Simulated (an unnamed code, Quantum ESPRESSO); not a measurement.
Records of electronic-structure calculations.

```json
{"subject": "Complex bands of MgO, rock salt type, lattice constant set to 4.029 Å", "lattice_ang": [[2.8489, 0.0, 0.0], [0.0, 2.8489, 0.0], [0.0, 0.0, 4.029]], "atoms": [["Mg", 0.0, 0.0, 0.0], ["O", 0.5, 0.5, 0.0], ["Mg", 0.5, 0.5, 0.5], ["O", 0.0, 0.0, 0.5]], "method": "plane-wave DFT, LDA, GBRV ultrasoft pseudopotentials (and 2 further levels or steps)", "program": "Quantum ESPRESSO 7.5 and the unnamed code", "settings_of_one_run": "cutoff 40 Ry, fixed occupations, nbnd 20, SCF threshold 1.00e-9 Ry, gbrv-lda-1.5 potentials, 8×8×6 k-mesh, mpi ranks 2, pools 2, omp threads 1", "notes": "A semilocal gap is too small, often by a third to a half and by more in narrow-gap crystals, so real barriers decay faster.", "results": {"gap_on_the_scf_mesh": "6.09 eV", "smallest_kappa_at_mid_gap_among_the_four_k_points_at_the_zone_centre": "0.396 Å⁻¹", "peak_of_the_smallest_kappa_in_the_stop_band_at_the_zone_centre": "0.396 Å⁻¹", "energy_of_the_peak_at_the_zone_centre_over_the_highest_filled_level": "2.88 eV", "peak_at_the_zone_centre_by_dft": "0.395 Å⁻¹"}}
```

Measured cost of this study's runs, whether or not they are used above (LDA, MgO, 4 atoms), on shared hosts:

| program | run | k-mesh | cutoff | hardware | runs | wall time |
| --- | --- | --- | --- | --- | --- | --- |
| unnamed code | SCF and transmission | 8×8×6 | 420 eV | 2 threads of Intel Xeon at 2.60GHz (Ice Lake) | 1 | 5.3 s |

Each time is that of one step. Some steps read the files of earlier runs, which need not all be listed here.

[Logs are printed without paths, hosts, clocks, repeated set-up lines and the standing remarks that a program may print on its own settings, such as how far it seeks lower states.]

[Hosts, paths, dates, database ids (printed as entryN), source tags and the programs' standing remarks are cut or masked in the printed files.]

[Maps of the electrostatic potential energy from the unnamed code leave out the sawtooth potential of an applied field or a dipole correction, so their vacuum need not be flat; planar profiles and work functions include it.]
